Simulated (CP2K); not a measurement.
Tetrahydrothiophene has these distinct C atoms: C1 (bonded to 2 C and 2 H) and C3 (bonded to C, S and 2 H).

```xyz
13

C     0.5547   -0.8541   -0.2452
C    -0.8670   -0.5405    0.2313
C    -1.1609    0.8980   -0.2060
S     0.4102    1.8313    0.0183
C     1.4317    0.3128    0.2177
H     0.9252   -1.8114    0.1496
H     0.5709   -0.9184   -1.3436
H    -1.6088   -1.2407   -0.1798
H    -0.9135   -0.6122    1.3284
H    -1.4589    0.9405   -1.2627
H    -1.9450    1.3727    0.3960
H     1.7149    0.2035    1.2739
H     2.3465    0.4185   -0.3779
```

Their partial C K spectra (CP2K XAS_TDP, all-electron GAPW, PBEh(45%), aug-cc-pVDZ, TDA, GW2X-corrected core level, no relativity) are given in random order, each times the number of alike atoms.

Gaussian full width 0.5 eV, oscillator strength per eV, alike atoms added, rows of zeros left out:

```csv
E (eV),curve 1,curve 2
288.75,0.000,0.002
289.00,0.000,0.030
289.25,0.001,0.129
289.50,0.008,0.141
289.75,0.030,0.047
290.00,0.042,0.040
290.25,0.067,0.055
290.50,0.079,0.071
290.75,0.048,0.065
291.00,0.023,0.025
291.25,0.022,0.007
291.50,0.030,0.011
291.75,0.034,0.024
292.00,0.027,0.024
292.25,0.031,0.015
292.50,0.073,0.031
292.75,0.096,0.058
293.00,0.076,0.062
293.25,0.054,0.054
293.50,0.037,0.055
293.75,0.019,0.034
294.00,0.021,0.021
294.25,0.032,0.036
294.50,0.048,0.037
294.75,0.080,0.031
295.00,0.060,0.033
295.25,0.025,0.023
```

Q: Which curve belongs to which atom?

Curve 1: C1 (bonded to 2 C and 2 H), leading line at 289.87 eV (f = 0.009 an atom), ionisation energy 292.01 eV, term value 2.14 eV. Curve 2: C3 (bonded to C, S and 2 H), leading line at 289.39 eV (f = 0.043 an atom), ionisation energy 292.16 eV, term value 2.77 eV. The leading line of an atom is its first one with 35 % of the strongest within 2.5 eV of its lowest line over the strength cut. A line lies at the core ionisation energy, which rises as an atom loses charge to its neighbours or to a π system, less the term value, which is large for a low π* or σ* orbital with weight on that atom.

The run (CP2K, core-level spectrum, PBEh(45%), all-electron, C4H8S, 13 atoms, basis aug-cc-pVDZ) took 34 s on 2 threads of Arm Neoverse V1, shared host.

[Banner, clock and machine lines of the logs are left out without a mark of their own.]

[Logs are printed without paths, hosts, clocks, repeated set-up lines and the standing remarks that a program may print on its own settings, such as how far it seeks lower states.]

[Hosts, paths, dates, database ids (printed as entryN), source tags and the programs' standing remarks are cut or masked in the printed files.]
